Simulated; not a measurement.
# The stack of Bi2Te2Se quintuple layer under bismuthene, upper layer turned by 180° between two gates, part 3 of 3

How do the bands of the stack of Bi2Te2Se quintuple layer under bismuthene, upper layer turned by 180° follow a displacement field between two gates?

Plane-wave DFT, PBE-D3(BJ), built-in PAW.

So far. Step 5 (Gated layer, displacement field 1.09 V/nm): There is no gap.

**6. Gated layer, displacement field 2.17 V/nm**

input.yaml reads:

```yaml
crystal:
  lattice:
    - [4.2734939249, 0.0, 0.0]
    - [-2.1367469624, 3.7009543019, 0.0]
    - [0.0, 0.0, 54.8409043576]
  atoms:
    - { symbol: Te, position: [0.3333333333, 0.6666666667, 0.3838375798] }
    - { symbol: Bi, position: [0.6666666667, 0.3333333333, 0.4162247963] }
    - { symbol: Se, position: [0.0, 0.0, 0.4500213283] }
    - { symbol: Bi, position: [0.3333333333, 0.6666666667, 0.4835780088] }
    - { symbol: Te, position: [0.6666666667, 0.3333333333, 0.5162270247] }
    - { symbol: Bi, position: [0.6666666667, 0.3333333333, 0.5841180547] }
    - { symbol: Bi, position: [0.0, 0.0, 0.6161624202] }
  periodic: [true, true, false]
  symmetry: { detect: true }
kpoints:
  mp_grid: { grid: [42, 42, 1] }
  band_path:
    path: [[0, 0, 0], [0.5, 0, 0], [0.33333333, 0.33333333, 0], [0, 0, 0]]
    npoints: 16
hamiltonian:
  xc: pbe
  dispersion: d3bj
scf:
  occupations: { method: fermi_dirac, width: 0.02585 }
  convergence: { dr2_threshold: 1.0e-10 }
output:
  forces: true
  eigenvalues: true
  dos: { projected: true, e_range: [-3, 3], de: 0.01 }
  write_potential: true
  write_density: true
  volumetric_format: npy
  elf: true
external_charges:
  - { charge: 0, barrier: 10, axis: 3, height: 36.791, sigma: 0.25 }
  - { charge: -0.018979, axis: 3, height: 38.291, sigma: 0.42 }
  - { charge: 0, barrier: 10, axis: 3, height: 18.05, sigma: 0.25 }
  - { charge: 0.018979, axis: 3, height: 16.55, sigma: 0.42 }
```

Command:

```
$ dft run input.yaml --threads 4 --pin off --max-ram 12288MiB --backend cpu --events-out ev --progress --plain --runs-dir out
```

Numbers of over 12 decimals in the logs are rounded to 6 here.

Log:

```text
[...]
Crystal: 7 atoms, lattice volume = 867.364 Å³
Basis set: ecut = 420 eV, 16869 PW (Γ), exchange–correlation on 60×60×750 points (8 copies of the dense FFT grid, shifted against one another)
Bands: 65, of which v1, the nominal top of the filled ones, is band 54 counted from 1 (53 counted from 0)
Symmetry: 6 space group operations
[...]
k-points: 169 of 1764 (time reversal used)
[...]
--- Band table (eV; the first three rows and the last of 169) ---
  k-point 0: bands = [... 50 lower, -5.4563, -4.5404, -4.1140, -3.8958, -3.8958, -3.3383, -3.3383, -3.0071, ... 7 higher]
  k-point 1: bands = [... 50 lower, -5.4581, -4.5262, -4.0947, -3.9658, -3.9099, -3.3705, -3.3281, -2.9103, ... 7 higher]
  k-point 2: bands = [... 50 lower, -5.3103, -4.5211, -4.2282, -3.9507, -3.9227, -3.4114, -3.2983, -2.7086, ... 7 higher]
  k-point 168: bands = [... 50 lower, -6.1828, -6.0529, -5.6058, -5.4253, -3.2752, -2.8308, -2.2831, -2.1263, ... 7 higher]
[key lines of the parts left out:]
SCF converged after 17 iterations
Free energy (F): -69018.814624 eV
Fermi energy:    -3.934410 eV
```

Wall time 11 min (4 threads of Arm Neoverse V1, shared host); peak memory 5.7 GiB; 43 min of CPU time.

The density of states has structure finer than the step of the table below, so its rows give means over 0.2 eV, whole bins alone (the curve runs from -3 to 1.99 eV). Peaks (eV: height): -2.47: 12.0, -2.32: 10.8, -1.95: 12.0, -1.54: 11.6, 1.06: 13.7, 1.65: 11.2, 1.74: 9.89.

Density of states against energy, zero at the Fermi level; means over each step:

```tsv
energy (eV)	density of states (states/eV a cell)
-2.8	4.57
-2.6	4.64
-2.4	7.76
-2.2	5.51
-2.0	8.57
-1.8	6.66
-1.6	8.52
-1.4	7.81
-1.2	3.03
-1.0	1.92
-0.8	1.84
-0.6	2.52
-0.4	0.697
-0.2	0.424
0.0	0.341
0.2	0.470
0.4	2.54
0.6	3.05
0.8	5.61
1.0	6.72
1.2	6.52
1.4	5.47
1.6	6.68
1.8	5.93
```

There is no gap.

**7. Gated layer, displacement field 4.34 V/nm**

Edit input.yaml of step 6 so:

```diff
@@ -36,4 +36,4 @@
   - { charge: 0, barrier: 10, axis: 3, height: 36.791, sigma: 0.25 }
-  - { charge: -0.018979, axis: 3, height: 38.291, sigma: 0.42 }
+  - { charge: -0.037958, axis: 3, height: 38.291, sigma: 0.42 }
   - { charge: 0, barrier: 10, axis: 3, height: 18.05, sigma: 0.25 }
-  - { charge: 0.018979, axis: 3, height: 16.55, sigma: 0.42 }
+  - { charge: 0.037958, axis: 3, height: 16.55, sigma: 0.42 }
```

Log:

```text
[...]
Crystal: 7 atoms, lattice volume = 867.364 Å³
Basis set: ecut = 420 eV, 16869 PW (Γ), exchange–correlation on 60×60×750 points (8 copies of the dense FFT grid, shifted against one another)
Bands: 65, of which v1, the nominal top of the filled ones, is band 54 counted from 1 (53 counted from 0)
Symmetry: 6 space group operations
[...]
k-points: 169 of 1764 (time reversal used)
[...]
--- Band table (eV; the first three rows and the last of 169) ---
  k-point 0: bands = [... 50 lower, -5.4816, -4.5003, -4.1104, -3.8406, -3.8406, -3.3645, -3.3645, -2.9540, ... 7 higher]
  k-point 1: bands = [... 50 lower, -5.4835, -4.4793, -4.0875, -3.9229, -3.8546, -3.3954, -3.3544, -2.8575, ... 7 higher]
  k-point 2: bands = [... 50 lower, -5.3370, -4.4602, -4.1851, -3.9331, -3.8954, -3.4348, -3.3247, -2.6574, ... 7 higher]
  k-point 168: bands = [... 50 lower, -6.1582, -5.9895, -5.6362, -5.4283, -3.3051, -2.7747, -2.3023, -2.1499, ... 7 higher]
[key lines of the parts left out:]
SCF converged after 18 iterations
Free energy (F): -69018.780855 eV
Fermi energy:    -3.900995 eV
```

Run time: 11 min. Hardware: 4 threads; peak memory 5.7 GiB; 44 min of CPU time.

There is no gap.

**8. The series together**

This step: plane-wave DFT, PBE-D3(BJ), built-in PAW; response to a displacement field between two gates.

The potential behind each gate is read from every run and counted from the uncharged case.

This step gave:

| Quantity | Value |
| --- | --- |
| electrostatic distance between the gates | 6.951 Å |
| geometric distance between the gates | 21.74 Å |

Electron's potential behind the upper gate less behind the lower, less the value without field. Step of the electron's potential energy between the gates against displacement field D/eps0:

```tsv
displacement field D/eps0 (V/nm)	step of the electron's potential energy between the gates (eV)
0.00	0
0.54	0.380
1.09	0.758
2.17	1.51
4.34	3.02
```

By hand: 4.34 V/nm over the 21.74 Å between the sheets would give 9.44 V in vacuum; the run has 3.02 V, as over 6.95 Å.

**9. Varying the input**

This step: plane-wave DFT, PBE-D3(BJ), built-in PAW.

A run with a changed input: it repeats the earlier run at 0.543 V/nm with basis.ecutwfc to 33.1 Ry, scf.mixing.algorithm to broyden, scf.mixing.beta to 0.7, scf.mixing.ndim to 4 and accuracy to medium.

input.yaml, the sections that differ from step 7:

```yaml
scf:
  occupations: { method: fermi_dirac, width: 0.02585 }
  convergence: { dr2_threshold: 1.0e-10 }
  mixing: { algorithm: broyden, beta: 0.7, ndim: 4 }
output:
  forces: true
  eigenvalues: true
  write_potential: true
  write_density: true
  volumetric_format: npy
external_charges:
  - { charge: 0, barrier: 10, axis: 3, height: 36.791, sigma: 0.25 }
  - { charge: -0.004745, axis: 3, height: 38.291, sigma: 0.42 }
  - { charge: 0, barrier: 10, axis: 3, height: 18.05, sigma: 0.25 }
  - { charge: 0.004745, axis: 3, height: 16.55, sigma: 0.42 }
basis:
  ecutwfc: "33.1 Ry"
accuracy: medium
# crystal, kpoints, hamiltonian: as in step 7
```

Log:

```text
[...]
Crystal: 7 atoms, lattice volume = 867.364 Å³
Basis set: ecut = 450.348442 eV, 18975 PW (Γ), exchange–correlation on 60×60×768 points (8 copies of the dense FFT grid, shifted against one another)
Bands: 65, of which v1, the nominal top of the filled ones, is band 54 counted from 1 (53 counted from 0)
Symmetry: 6 space group operations
[...]
k-points: 169 of 1764 (time reversal used)
[...]
SCF iter  22: F=-69018.826478 eV  HF=-69018.826478 eV  |F-HF|=6.40e-10  |Δ(HF+E_count)|=   1.18e-9  Δρ=4.97e-8  dr2=5.44e-11  ethr=1.00e-12  ⟨swp⟩=26.5  Hψ=97435  notcnv=0
SCF 1 converged in 22 iterations: F = -69018.826478 eV  dr2 = 5.44e-11
  Residual-converged pass: ⟨swp⟩=1.0  Hψ=11689  notcnv=0  max |occ|·‖R‖ = 7.1e-9 eV (tolerance 1.0e-8 eV)  dr2=5.44e-11  dr2_onsite=1.35e-12  max |Δocc| = 2.6e-12
[...]
SCF converged after 22 iterations
Stability not checked: this state was not tested for a lower state beside it, because the mixer in use, unlike msr1, does not test its closes by its own steps (another_mixer; see scf.mixing.algorithm and scf.lower_state_search)
Free energy (F): -69018.826478 eV
[...]
Internal energy: -69018.825740 eV  (E = F + TS)
E sigma→0 (E₀):  -69018.826109 eV
Entropy (-TS):   -0.000737 eV (-0.105 meV/atom)
Fermi energy:    -3.963677 eV
[...]
--- Forces (eV/Å), atoms and charges each counted from 1 ---
  atom   1  Te     0.00000000    -0.00000000     0.05287344
  atom   2  Bi     0.00000000    -0.00000000     0.01857238
  atom   3  Se    -0.00000000     0.00000000    -0.01623799
  atom   4  Bi    -0.00000000     0.00000000     0.00620216
  atom   5  Te     0.00000000     0.00000000     0.00241413
  atom   6  Bi     0.00000000     0.00000000     0.00447365
  atom   7  Bi    -0.00000000     0.00000000    -0.08991829
  external charge   1     0.00000000     0.00000000     0.08492146
  external charge   2     0.00000000     0.00000000    -0.00012955
  external charge   3     0.00000000     0.00000000    -0.06329822
  external charge   4     0.00000000     0.00000000     0.00012834
  max |Σ_I F_I| component, the external charges' with the atoms': 1.54e-6 eV/Å
--- Band table (eV; the first three rows and the last of 169) ---
  k-point 0: bands = [... 50 lower, -5.4378, -4.5802, -4.1135, -3.9433, -3.9433, -3.3199, -3.3199, -3.0524, ... 7 higher]
  k-point 1: bands = [... 50 lower, -5.4396, -4.5701, -4.1066, -3.9951, -3.9574, -3.3532, -3.3097, -2.9556, ... 7 higher]
  k-point 2: bands = [... 50 lower, -5.2919, -4.5737, -4.2660, -3.9983, -3.9143, -3.3952, -3.2798, -2.7539, ... 7 higher]
  k-point 168: bands = [... 50 lower, -6.2076, -6.1046, -5.5842, -5.4229, -3.2544, -2.8800, -2.2715, -2.1090, ... 7 higher]
```

It took 14 min on 4 threads; peak memory 6.3 GiB.

This step gave:

```
energy at zero smearing                                                             : -69018.8261 eV
potential beyond the upper barrier and gate, less the barrier, from the Fermi level : 3.987 eV
```

The electronic bands at the labelled points (eV, zero at the Fermi level):

```tsv
point	band 51	band 52	band 53	band 54	band 55	band 56	band 57	band 58
Γ	-1.47	-0.62	-0.15	0.02	0.02	0.64	0.64	0.91
halfway	-1.62	-1.39	-0.88	-0.78	0.31	0.98	1.23	1.71
M	-1.95	-1.82	-1.64	-1.47	0.48	1.08	1.32	1.61
halfway	-2.15	-1.97	-1.64	-1.49	1.00	1.05	1.47	1.80
K	-2.24	-2.14	-1.62	-1.46	0.71	1.08	1.69	1.85
halfway	-1.86	-1.49	-1.41	-0.77	0.90	1.05	1.35	1.83
Γ	-1.47	-0.62	-0.15	0.02	0.02	0.64	0.64	0.91
```

Force by atom:

```tsv
atom	x (eV/Å)	y (eV/Å)	z (eV/Å)	size
Te1	0.0000	0.0000	0.0529	0.0529
Bi2	0.0000	0.0000	0.0186	0.0186
Se3	0.0000	0.0000	-0.0162	0.0162
Bi4	0.0000	0.0000	0.0062	0.0062
Te5	0.0000	0.0000	0.0024	0.0024
Bi6	0.0000	0.0000	0.0045	0.0045
Bi7	0.0000	0.0000	-0.0899	0.0899
```

```tsv
quantity	this run	earlier run	difference
potential beyond the upper barrier and gate, less the barrier, from the Fermi level (eV)	3.987	3.987	2.1e-4
```

Nothing in the table moves by 0.01 in its unit. The run took 22 SCF cycles against 18.

Of the bands kept, 2 cross the Fermi level on this path.

**10. A changed input**

Another changed input: it repeats the earlier run at 0.543 V/nm with scf.occupations.width from 0.02585 removed and scf.occupations.method from fermi_dirac to tetrahedron_uncorrected.

Edit input.yaml of step 9 so:

```diff
@@ -24,5 +24,4 @@
 scf:
-  occupations: { method: fermi_dirac, width: 0.02585 }
+  occupations: { method: tetrahedron_uncorrected }
   convergence: { dr2_threshold: 1.0e-10 }
-  mixing: { algorithm: broyden, beta: 0.7, ndim: 4 }
 output:
@@ -38,4 +37 @@
   - { charge: 0.004745, axis: 3, height: 16.55, sigma: 0.42 }
-basis:
-  ecutwfc: "33.1 Ry"
-accuracy: medium
```

Log:

```text
[...]
Crystal: 7 atoms, lattice volume = 867.364 Å³
Basis set: ecut = 420 eV, 16869 PW (Γ), exchange–correlation on 60×60×750 points (8 copies of the dense FFT grid, shifted against one another)
Bands: 65, of which v1, the nominal top of the filled ones, is band 54 counted from 1 (53 counted from 0)
Symmetry: 6 space group operations
[...]
k-points: 169 of 1764 (time reversal used)
[...]
SCF iter  23: F=-69018.822017 eV  HF=-69018.822017 eV  |F-HF|=4.07e-10  |Δ(HF+E_count)|=  2.91e-10  Δρ=3.59e-8  dr2=8.19e-11  ethr=1.00e-12  ⟨swp⟩=8.1  Hψ=66156  notcnv=0
SCF 1 converged in 23 iterations: F = -69018.822017 eV  dr2 = 8.19e-11
[...]
SCF converged after 23 iterations
Free energy (F): -69018.822017 eV
[...]
Internal energy: -69018.822016 eV  (E = F + TS)
E sigma→0 (E₀):  -69018.822017 eV
Entropy (-TS):   -0.000000 eV (-0.000 meV/atom)
Fermi energy:    -3.949274 eV
[...]
--- Forces (eV/Å), atoms and charges each counted from 1 ---
  atom   1  Te    -0.00000000    -0.00000000     0.05071822
  atom   2  Bi     0.00000000    -0.00000000     0.02070935
  atom   3  Se    -0.00000000    -0.00000000    -0.01827277
  atom   4  Bi     0.00000000     0.00000000     0.00621579
  atom   5  Te     0.00000000     0.00000000     0.00482212
  atom   6  Bi     0.00000000     0.00000000     0.00968329
  atom   7  Bi    -0.00000000     0.00000000    -0.09547197
  external charge   1     0.00000000     0.00000000     0.08489091
  external charge   2     0.00000000     0.00000000    -0.00012955
  external charge   3     0.00000000     0.00000000    -0.06329376
  external charge   4     0.00000000     0.00000000     0.00012834
  max |Σ_I F_I| component, the external charges' with the atoms': 3.57e-8 eV/Å
--- Band table (eV; the first three rows and the last of 169) ---
  k-point 0: bands = [... 50 lower, -5.4437, -4.5775, -4.1172, -3.9352, -3.9352, -3.3257, -3.3257, -3.0466, ... 7 higher]
  k-point 1: bands = [... 50 lower, -5.4455, -4.5668, -4.1062, -3.9920, -3.9493, -3.3588, -3.3155, -2.9497, ... 7 higher]
  k-point 2: bands = [... 50 lower, -5.2970, -4.5692, -4.2601, -3.9902, -3.9186, -3.4006, -3.2856, -2.7478, ... 7 higher]
  k-point 168: bands = [... 50 lower, -6.2045, -6.0980, -5.5898, -5.4255, -3.2597, -2.8740, -2.2757, -2.1137, ... 7 higher]
```

Run time: 12 min. Hardware: 4 threads; peak memory 5.7 GiB; 46 min of CPU time.

This step gave:

- potential beyond the upper barrier and gate, less the barrier, from the Fermi level: 3.978 eV

Electronic bands along the path, in eV, zero at the Fermi level:

```tsv
point	band 51	band 52	band 53	band 54	band 55	band 56	band 57	band 58
Γ	-1.49	-0.63	-0.17	0.01	0.01	0.62	0.62	0.90
halfway	-1.64	-1.40	-0.89	-0.79	0.29	0.97	1.21	1.69
M	-1.97	-1.84	-1.65	-1.48	0.46	1.07	1.30	1.60
halfway	-2.16	-1.98	-1.65	-1.51	0.98	1.03	1.45	1.79
K	-2.26	-2.15	-1.64	-1.48	0.69	1.08	1.67	1.84
halfway	-1.87	-1.51	-1.43	-0.78	0.88	1.03	1.33	1.81
Γ	-1.49	-0.63	-0.17	0.01	0.01	0.62	0.62	0.90
```

Force by atom:

```tsv
atom	x (eV/Å)	y (eV/Å)	z (eV/Å)	size
Te1	0.0000	0.0000	0.0507	0.0507
Bi2	0.0000	0.0000	0.0207	0.0207
Se3	0.0000	0.0000	-0.0183	0.0183
Bi4	0.0000	0.0000	0.0062	0.0062
Te5	0.0000	0.0000	0.0048	0.0048
Bi6	0.0000	0.0000	0.0097	0.0097
Bi7	0.0000	0.0000	-0.0955	0.0955
```

```tsv
quantity	this run	earlier run	difference
potential beyond the upper barrier and gate, less the barrier, from the Fermi level (eV)	3.978	3.987	-0.0082
```

Nothing in the table moves by 0.01 in its unit. The run took 23 SCF cycles against 18.

Of the bands kept, 2 cross the Fermi level on this path.

**11. Outcome**

| Item | Value |
| --- | --- |
| gap with uncharged gates | none |
| electrostatic distance between the gates | 6.95 Å |
| geometric distance between the gates | 21.7 Å |
| gap at 4.34 V/nm | none |

The stack has no gap, with or without a field of 4.3 V/nm. The layers screen the field: the voltage is that of a vacuum gap 14.8 Å narrower than the real distance. The gates are charged sheets behind model barriers, not atoms. Gaps are the smaller of those on the path and on the mesh; band edges between these points would make them smaller still. Spin-orbit coupling is left out, which matters for the bands of elements this heavy.

[Logs are printed without paths, hosts, clocks, repeated set-up lines and the standing remarks that a program may print on its own settings, such as how far it seeks lower states.]

[Hosts, paths, dates, database ids (printed as entryN), source tags and the programs' standing remarks are cut or masked in the printed files.]

[Maps of the electrostatic potential energy from the program leave out the sawtooth potential of an applied field or a dipole correction, so their vacuum need not be flat; planar profiles and work functions include it.]
